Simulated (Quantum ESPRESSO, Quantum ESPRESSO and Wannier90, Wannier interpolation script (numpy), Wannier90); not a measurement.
## 1T RuFBr monolayer: anisotropy of the anomalous Hall effect

The moments of 1T RuFBr monolayer are set along different axes. Does the Hall vector follow them, and does its size change?

Method: PBE, plane waves, spinors with spin–orbit coupling; Wannier interpolation, in Quantum ESPRESSO and Wannier90.

**1. The structure**

The cell holds 3 atoms: 1 Ru, 1 F and 1 Br. Cell: a = 3.217 Å, b = 3.217 Å, c = 15.720 Å, α = 90.0°, β = 90.0°, γ = 120.0°. own sheet built from covalent radii, 13 A of vacuum; start for a relaxation. Vacuum lies along c.

 

**2. Coarse relaxation**

The built sheet is only a guess, so atoms and in-plane cell are relaxed first, cheaply: no spin–orbit coupling and a coarse mesh. The height of the cell is held.

relax.in reads:

```
&control
  calculation = 'vc-relax', prefix = 'w', outdir = './tmp', pseudo_dir = './pseudo', forc_conv_thr = 2e-03, etot_conv_thr = 1e-5, nstep = 45
/
&system
  ibrav = 0, nat = 3, ntyp = 3
  ecutwfc = 76
  occupations = 'smearing', smearing = 'fd', degauss = 0.003675
  nspin = 2
  starting_magnetization(1) = 0.188
/
&electrons
  conv_thr = 1e-09, mixing_beta = 0.4, electron_maxstep = 100
/
&ions
/
&cell
  cell_dofree = '2Dxy', press_conv_thr = 2.0
/
CELL_PARAMETERS angstrom
 3.2173400000 0.0000000000 0.0000000000
 -1.6086700000 2.7862980000 0.0000000000
 0.0000000000 0.0000000000 15.7200000000
ATOMIC_SPECIES
 Ru 1.0 Ru.upf
 F 1.0 F.upf
 Br 1.0 Br.upf
ATOMIC_POSITIONS crystal
 Ru 0.0000000000 0.0000000000 0.5198155600
 F 0.3333333300 0.6666666700 0.5767129600
 Br 0.6666666700 0.3333333300 0.4034714800
K_POINTS automatic
 6 6 1 0 0 0
```

Run with:

```bash
$ OMP_NUM_THREADS=1 mpirun -n 4 pw.x -nk 4 -in relax.in > relax.out
```

The log of the run:

```text
[excerpt: banner, timings and solver notes left out]
Program PWSCF v.7.5 starts
     bravais-lattice index     =            0
     lattice parameter (alat)  =       6.0799  a.u.
     unit-cell volume          =     950.9850 (a.u.)^3
     number of atoms/cell      =            3
     number of atomic types    =            3
     number of electrons       =        30.00
     number of Kohn-Sham states=           19
[...]
Called by *egterg:
     Called by h_psi:
                                        0.00s GPU  (    2509 calls)
     General routines
     Parallel routines
=------------------------------------------------------------------------------=
   JOB DONE.
=------------------------------------------------------------------------------=
=------------------------------------------------------------------------------=
   JOB DONE.
=------------------------------------------------------------------------------=
[key lines of the parts left out:]
!    total energy              =    -282.86765592 Ry
total magnetization       =    -0.00 Bohr mag/cell
the Fermi energy is    -0.0094 ev
convergence has been achieved in  14 iterations
```

Run time: 4.8 min. Hardware: 4 MPI ranks of Arm Neoverse V1, shared host; 19 min of CPU time.

Over 13 geometries the lattice constant goes from 3.217 to 3.508 Å and the thickness between the outer atoms from 2.72 to 2.32 Å; the total force ends at 0.022 eV/Å.

**3. Relaxation**

A finer mesh and a tighter force limit carry the relaxation on; a new start also renews the basis for the changed cell.

relax.in reads:

```
&control
  calculation = 'vc-relax', prefix = 'w', outdir = './tmp', pseudo_dir = './pseudo', forc_conv_thr = 4e-04, etot_conv_thr = 1e-5, nstep = 45
/
&system
  ibrav = 0, nat = 3, ntyp = 3
  ecutwfc = 76
  occupations = 'smearing', smearing = 'fd', degauss = 0.003675
  nspin = 2
  starting_magnetization(1) = 0.188
/
&electrons
  conv_thr = 1e-09, mixing_beta = 0.4, electron_maxstep = 100
/
&ions
/
&cell
  cell_dofree = '2Dxy', press_conv_thr = 0.5
/
CELL_PARAMETERS angstrom
 3.5082702691 0.0000000000 0.0000000000
 -1.7541351346 3.0382511764 0.0000000000
 0.0000000000 0.0000000000 15.7200000000
ATOMIC_SPECIES
 Ru 1.0 Ru.upf
 F 1.0 F.upf
 Br 1.0 Br.upf
ATOMIC_POSITIONS crystal
 Ru -0.0000000000 -0.0000000000 0.5037069940
 F 0.3333333333 0.6666666667 0.5718539910
 Br 0.6666666667 0.3333333333 0.4244390150
K_POINTS automatic
 7 7 1 0 0 0
```

The log of the run:

```text
[excerpt: banner, timings and solver notes left out]
[banner, memory and clock lines left out]
     bravais-lattice index     =            0
     lattice parameter (alat)  =       6.6297  a.u.
     unit-cell volume          =    1130.7481 (a.u.)^3
     number of atoms/cell      =            3
     number of atomic types    =            3
     number of electrons       =        30.00
[...]
0.00000482   0.00000000  -0.00000000            0.71        0.00       -0.00
   0.00000000   0.00000482   0.00000000            0.00        0.71        0.00
  -0.00000000   0.00000000  -0.00000934           -0.00        0.00       -1.37
     XML data file, charge density, pseudopotentials, collected wavefunctions
                                        0.00s GPU  (    1769 calls)
                                        0.00s GPU  (    1769 calls)
[key lines of the parts left out:]
!    total energy              =    -282.86925684 Ry
total magnetization       =    -0.00 Bohr mag/cell
the Fermi energy is    -0.1874 ev
convergence has been achieved in  14 iterations
```

Wall time 3.9 min (4 MPI ranks); 16 min of CPU time.

Over 11 geometries the lattice constant goes from 3.508 to 3.564 Å and the thickness between the outer atoms from 2.32 to 2.25 Å; the total force ends at 0.0024 eV/Å.

**4. The state with spin–orbit coupling, Quantum ESPRESSO**

Without spin–orbit coupling the anomalous Hall conductivity of a collinear magnet vanishes, so the run uses two-component states. It also sets the energy scale for the windows of the Wannier step. With the coupling on, the direction of the moments lowers the symmetry and decides which components may be finite.

Starting order: parallel moments, majority spin along (0.00, 0.00, 1.00).

scf.in reads:

```
&control
  calculation = 'scf', prefix = 'w', outdir = './tmp', pseudo_dir = './pseudo'
/
&system
  ibrav = 0, nat = 3, ntyp = 3
  ecutwfc = 71
  occupations = 'smearing', smearing = 'fd', degauss = 0.003675
  nbnd = 39
  noncolin = .true., lspinorb = .true.
  starting_magnetization(1) = 0.188, angle1(1) = 0.0000, angle2(1) = 0.0000
/
&electrons
  conv_thr = 1e-09, mixing_beta = 0.4, mixing_mode = 'plain', electron_maxstep = 100
/
CELL_PARAMETERS angstrom
 3.56389173 0.00000000 0.00000000
 -1.78194587 3.08642078 0.00000000
 0.00000000 0.00000000 15.72000000
ATOMIC_SPECIES
 Ru 1.0 Ru.upf
 F 1.0 F.upf
 Br 1.0 Br.upf
ATOMIC_POSITIONS crystal
 Ru -0.00000000 -0.00000000 0.50404367
 F 0.33333333 0.66666667 0.56959074
 Br 0.66666667 0.33333333 0.42636559
K_POINTS automatic
 7 7 1 0 0 0
```

Run with:

```bash
$ OMP_NUM_THREADS=1 mpirun -n 4 pw.x -nk 4 -in scf.in > scf.out
```

The log of the run:

```text
[excerpt: banner, timings and solver notes left out]
[banner, memory and clock lines left out]
     bravais-lattice index     =            0
     lattice parameter (alat)  =       6.7348  a.u.
     unit-cell volume          =    1166.8869 (a.u.)^3
     number of atoms/cell      =            3
     number of atomic types    =            3
     number of electrons       =        30.00
[...]
xc contribution           =     -55.56791879 Ry
     ewald contribution        =     274.98580631 Ry
     total magnetization       =    -0.00    -0.00     0.00 Bohr mag/cell
     absolute magnetization    =     0.00 Bohr mag/cell
     convergence has been achieved in  21 iterations
     XML data file, charge density, pseudopotentials, collected wavefunctions
                                        0.00s GPU  (     292 calls)
                                        0.00s GPU  (     292 calls)
[key lines of the parts left out:]
!    total energy              =    -282.86058459 Ry
the Fermi energy is    -0.1747 ev
```

It took 2.2 min on 4 MPI ranks; 8.9 min of CPU time.

This step gave:

| Property | Result |
| --- | --- |
| Fermi energy | -0.1747 eV |
| magnetization | 0, 0, 0 μB |
| absolute magnetization | 0 μB |

The moments are lost.

**5. Non-self-consistent run**

This interface needs every point of a uniform mesh, without symmetry, and many empty states for the outer window.

nscf.in reads:

```
&control
  calculation = 'nscf', prefix = 'w', outdir = './tmp', pseudo_dir = './pseudo', verbosity = 'low'
/
&system
  ibrav = 0, nat = 3, ntyp = 3
  ecutwfc = 71
  occupations = 'smearing', smearing = 'fd', degauss = 0.003675
  nbnd = 102
  noncolin = .true., lspinorb = .true.
  starting_magnetization(1) = 0.188, angle1(1) = 0.0000, angle2(1) = 0.0000
  nosym = .true., noinv = .true.
/
&electrons
  conv_thr = 1e-09, mixing_beta = 0.4, mixing_mode = 'plain', electron_maxstep = 100, diago_full_acc = .true.
/
CELL_PARAMETERS angstrom
 3.56389173 0.00000000 0.00000000
 -1.78194587 3.08642078 0.00000000
 0.00000000 0.00000000 15.72000000
ATOMIC_SPECIES
 Ru 1.0 Ru.upf
 F 1.0 F.upf
 Br 1.0 Br.upf
ATOMIC_POSITIONS crystal
 Ru -0.00000000 -0.00000000 0.50404367
 F 0.33333333 0.66666667 0.56959074
 Br 0.66666667 0.33333333 0.42636559
K_POINTS crystal
25
 0.0000000000 0.0000000000 0.0000000000 0.04000000
 0.0000000000 0.2000000000 0.0000000000 0.04000000
 0.0000000000 0.4000000000 0.0000000000 0.04000000
 ... (the rest of the uniform mesh)
```

Run with:

```bash
$ OMP_NUM_THREADS=1 mpirun -n 4 pw.x -nk 4 -in nscf.in > nscf.out
```

The log of the run:

```text
[excerpt: banner, timings and solver notes left out]
[banner, memory and clock lines left out]
     bravais-lattice index     =            0
     lattice parameter (alat)  =       6.7348  a.u.
     unit-cell volume          =    1166.8869 (a.u.)^3
     number of atoms/cell      =            3
     number of atomic types    =            3
     number of electrons       =        30.00
     number of Kohn-Sham states=          102
     kinetic-energy cutoff     =      71.0000  Ry
     charge density cutoff     =     284.0000  Ry
[...]
12.9946  13.0094  13.3477  13.3535  13.7781  13.8041  14.5448  14.5618
    15.0066  15.0164  15.2760  15.3075  15.9573  15.9827  16.4337  16.4431
    16.9500  16.9601  17.6403  17.6476  17.9242  17.9636  18.5706  18.6345
    18.7312  18.7540  18.9598  18.9766  19.4090  19.4583  20.2305  20.2385
    20.8593  20.8961  21.1573  21.1631  21.4462  21.4623
     the Fermi energy is    -0.1706 ev
     (compare with:    -0.1747 eV, computed in scf)
     XML data file, pseudopotentials, collected wavefunctions
                                        0.00s GPU  (     415 calls)
                                        0.00s GPU  (     415 calls)
```

The job ended after 7 min (4 MPI ranks).

**6. The interface to Wannier90**

Overlaps between neighbouring points give spreads and the position operator; the spin matrices serve the spin current.

pw2wan.in reads:

```
&inputpp
  outdir = './tmp', prefix = 'w', seedname = 'w'
  write_mmn = .true., write_amn = .true., write_spn = .true., spn_formatted = .true.
/
```

Run with:

```bash
$ OMP_NUM_THREADS=1 mpirun -n 4 pw2wannier90.x -in pw2wan.in > pw2wannier90.out
```

The log of the run:

```text
[excerpt: banner, timings and solver notes left out]
[banner, memory and clock lines left out]
     Reading nscf_save data
     ./tmp/w.save/
     IMPORTANT: XC functional enforced from input :
     Exchange-correlation= PBE
                           (   1   4   3   4   0   0   0)
     Any further DFT definition will be discarded
     Please, verify this is what you really want
     Reading collected, re-writing distributed wavefunctions
      Spin CASE ( non-collinear )
  Wannier mode is: standalone
  -----------------
  *** Reading nnkp
  -----------------
[...]
0.000000    0.000000    2.223274  2  1  1    1.000000
[... cut ...]
  *** Compute  A projections
  Number of local k points =       25
  AMN calculated
  ---------------
  *** Compute  M
  ---------------
  Number of local k points =       25
  MMN calculated
  ------------------
  *** Compute  Spin
  ------------------
  Number of local k points =       25
  SPIN calculated
  *** Orbital terms are not computed
  *** SHC terms are not computed
  ----------------
  *** Write bands
  ----------------
  *** Plot info is not printed
  *** Parity info is not printed
  ------------
  *** Stop pp
  ------------
     Internal routines:
     Internal routines:
```

The job ended after 55 s (4 MPI ranks; 3.7 min of CPU time).

**7. Wannier90**

Wannier90 first disentangles the subspace, then fixes the gauge.

w.win reads:

```
num_wann = 28
num_bands = 94
exclude_bands = 1-8
dis_win_max = 20.53
dis_froz_max = 3.38
dis_num_iter = 200
dis_conv_tol = 1e-7
dis_mix_ratio = 0.8
num_iter = 200
conv_tol = 1e-6
conv_window = 4
num_print_cycles = 50
guiding_centres = true
spinors = true
spn_formatted = true
write_u_matrices = true
begin projections
f=-0.000000,-0.000000,0.504044:s;d
f=0.333333,0.666667,0.569591:s;p
f=0.666667,0.333333,0.426366:s;p
end projections
begin unit_cell_cart
ang
 3.56389173 0.00000000 0.00000000
 -1.78194587 3.08642078 0.00000000
 0.00000000 0.00000000 15.72000000
end unit_cell_cart
begin atoms_frac
Ru -0.00000000 -0.00000000 0.50404367
F 0.33333333 0.66666667 0.56959074
Br 0.66666667 0.33333333 0.42636559
end atoms_frac
mp_grid = 5 5 1
begin kpoints
 0.0000000000 0.0000000000 0.0000000000
 0.0000000000 0.2000000000 0.0000000000
 0.0000000000 0.4000000000 0.0000000000
 ... (the rest of the uniform mesh)
end kpoints
```

Run with:

```bash
$ OMP_NUM_THREADS=1 mpirun -n 4 wannier90.x w > wannier90.out
```

The log of the run:

```text
[excerpt: banners, tables of k-points and intermediate centres left out]
                                    SYSTEM
                                    ------
                              Lattice Vectors (Ang)
                    a_1     3.563892   0.000000   0.000000
                    a_2    -1.781946   3.086421   0.000000
                    a_3     0.000000   0.000000  15.720000
                   Unit Cell Volume:     172.91480  (Ang^3)
                        Reciprocal-Space Vectors (Ang^-1)
                    b_1     1.763012   1.017876  -0.000000
[...]
 All done: wannier90 exiting
```

Read from the output:

| Quantity | Value |
| --- | --- |
| gauge-invariant spread | 23.76 Å² |
| diagonal spread | 0.2122 Å² |
| off-diagonal spread | 3.723 Å² |
| total spread | 27.70 Å² |

Interpolated by postw90 (geninterp) along a path through the zone, the model misses the run's bands near the Fermi energy by 8.5 meV r.m.s. (33 meV at most).

**8. Sums over the zone**

The spin Berry curvature peaks sharply where spin–orbit coupling splits states near the Fermi energy, so the sum is repeated on finer meshes, and a temperature smooths the occupation step.

A script takes Wannier90's subspace and gauge as they are, with no iterations of its own, and reads the exact spin matrices. Pairs of states closer than 0.02 eV are damped in the spin and orbital sums (the key broadening serves the optics alone). Meshes are rounded to multiples of the Wannier mesh, and the results are averaged over the point group, which imposes its zeros and equalities. The cell holds 15.7 Å along the normal, vacuum included. Logs give S/cm of that cell; tables and results give the sheet's conductance, and components with a current or field along the normal have no meaning. The axis is that of the majority spin, which the programs print as a positive magnetization.

berry.in reads:

```
seed = w
model = wannier90
reduce_mesh = true
fermi_energy = -0.16618
temperature = 100
threads = 4
meshes = 55 55 1  115 115 1  170 170 1
outer_window = -23.86 20.53
frozen_window = -23.86 3.38
broadening = 0.05
plane = -0.5 -0.5 -0.0  1 0 0  0 1 0
plane_points = 61
filled_bands = 22
```

Run with:

```bash
$ python berry.py berry.in
```

The log of the run:

```text
Wannier interpolation of Berry-phase quantities

 bands 94, functions 28, k-points 25 (5 5 1), neighbours 8
 states in the outer window: 88 to 92; frozen: 26 to 28
 subspace: Omega_I = 23.7635 A^2 [...]; least singular value of the projections 1.98e-01; [...]; share on the trial orbitals 0.9385
 total spread 27.6984 A^2
   n      centre (A)                     spread (A^2)
   1    0.0000    0.0018    9.0058     2.0947
   2    0.0000    0.0018    9.0058     2.0947
   3    0.0003    0.0111    7.7812     1.1090
   4    0.0003    0.0111    7.7812     1.1090
   5   -0.0004    0.0267    7.8964     1.0564
   6   -0.0004    0.0267    7.8964     1.0564
[...]
sums are averaged over 12 operations of the point group (6 with time reversal)
 model ready after 1 s

 anomalous Hall conductivity at the Fermi level (S/cm)
   mesh            T = 0: yz          zx          xy    |  T: yz          zx          xy       seconds   points summed
   55   55    1          0.0         0.0         0.0  |         0.0         0.0         0.0       1.3      3025
  115  115    1          0.0         0.0         0.0  |         0.0         0.0         0.0       0.7      1400
  170  170    1          0.0         0.0         0.0  |         0.0         0.0         0.0       1.3      2850
 mesh 55 55 1: spin Hall z:xy x:yz y:zx      -2.3      -1.8      -1.7; orbital      11.1     -66.9     -23.6; Nernst   0.000   0.000   0.000
 mesh 115 115 1: spin Hall z:xy x:yz y:zx      -2.3      -1.8      -1.7; orbital      11.1     -66.9     -23.6; Nernst   0.000   0.000   0.000
 mesh 170 170 1: spin Hall z:xy x:yz y:zx      -2.3      -1.8      -1.7; orbital      11.1     -66.9     -23.6; Nernst   0.000   0.000   0.000
 largest part removed by the averaging on the shifted mesh 55 55 1 (noise of model and mesh): ahc 0, shc 0, ohc 3

 at the Fermi level, T = 100 K: states below 22.000, density of states 0.000 /eV a cell
[...]
plasma energies xx yy zz (eV):    0.000    0.000    0.000
[...]
spin Hall conductivity ((hbar/e) S/cm); rows current, columns field
   x         0.0        0.0        0.0
             0.0        0.0       -1.8
             0.0        1.7        0.0
   y         0.0        0.0        1.8
             0.0        0.0        0.0
            -1.7        0.0        0.0
   z         0.0       -2.3        0.0
             2.3        0.0        0.0
             0.0        0.0        0.0
 orbital (atom-centred) Hall conductivity ((hbar/e) S/cm); rows current, columns field
   x        43.8        0.0        0.0
             0.0      -43.8      -66.9
             0.0       23.6        0.0
   y         0.0      -43.8       66.9
           -43.8        0.0        0.0
           -23.6        0.0        0.0
   z         0.0       11.1        0.0
           -11.1        0.0        0.0
             0.0        0.0        0.0
[...]
curvature map on 61 x 61 points: largest |Omega| x y z (A^2)        0.8        0.8        2.1

 hybrid Wannier centres of the lowest 22 bands of the model
   normal  place   least direct gap (eV)   Z2
   b3      0.0          1.307                  0

 done after 7 s
```

Run time: 7.5 s. Hardware: 4 threads; peak memory 0.19 GiB.

The model follows the run's bands within 2.05 eV of the Fermi energy to 8.5 meV r.m.s. and 33 meV at worst, inside the 50 and 400 meV that were set as limits.

On the meshes from coarse to fine the spin Hall component z:xy at 100 K reads -0.009, -0.009 and -0.009 (hbar/e) e²/h. The value is small.

The flow of the hybrid Wannier centres of the lowest 22 bands gives Z₂ = 0.

T = 100 K, mesh [170, 170, 1]. Spin Hall conductivity, z:xy against shift of the Fermi energy, zero at the neutral filling:

```csv
shift of the Fermi energy (eV),"spin Hall conductivity, z:xy ((hbar/e) e²/h)"
-1.50,-0.198
-1.40,-0.019
-1.30,0.25
-1.20,1.49
-1.10,0.938
-1.00,-1.14
-0.90,-1.74
-0.80,-0.348
-0.65,0.216
-0.55,0.126
-0.45,-0.009
-0.35,-0.009
-0.25,-0.009
-0.15,-0.009
-0.05,-0.009
0.00,-0.009
0.05,-0.009
0.15,-0.009
0.25,-0.009
0.35,-0.009
0.45,-0.009
0.55,-0.019
0.65,0.183
0.80,0.314
0.90,0.214
1.00,0.22
1.10,0.38
1.20,0.331
1.30,0.353
1.40,0.532
1.50,0.72
```

(Continued in part 2 of 2.)

[Logs and program files are shortened in this print: banners, set-up blocks, solver, clock and traceback lines can be left out without a mark of their own.]

[Logs are printed without paths, hosts, clocks, repeated set-up lines and the standing remarks that a program may print on its own settings, such as how far it seeks lower states.]

[Hosts, paths, dates, database ids (printed as entryN), source tags and the programs' standing remarks are cut or masked in the printed files.]

[Where a cell is said to come from a database of computed structures, the database is the Materials Project.]

[Lattice constants of own cells that a recipe calls measured were typed without a cited source.]
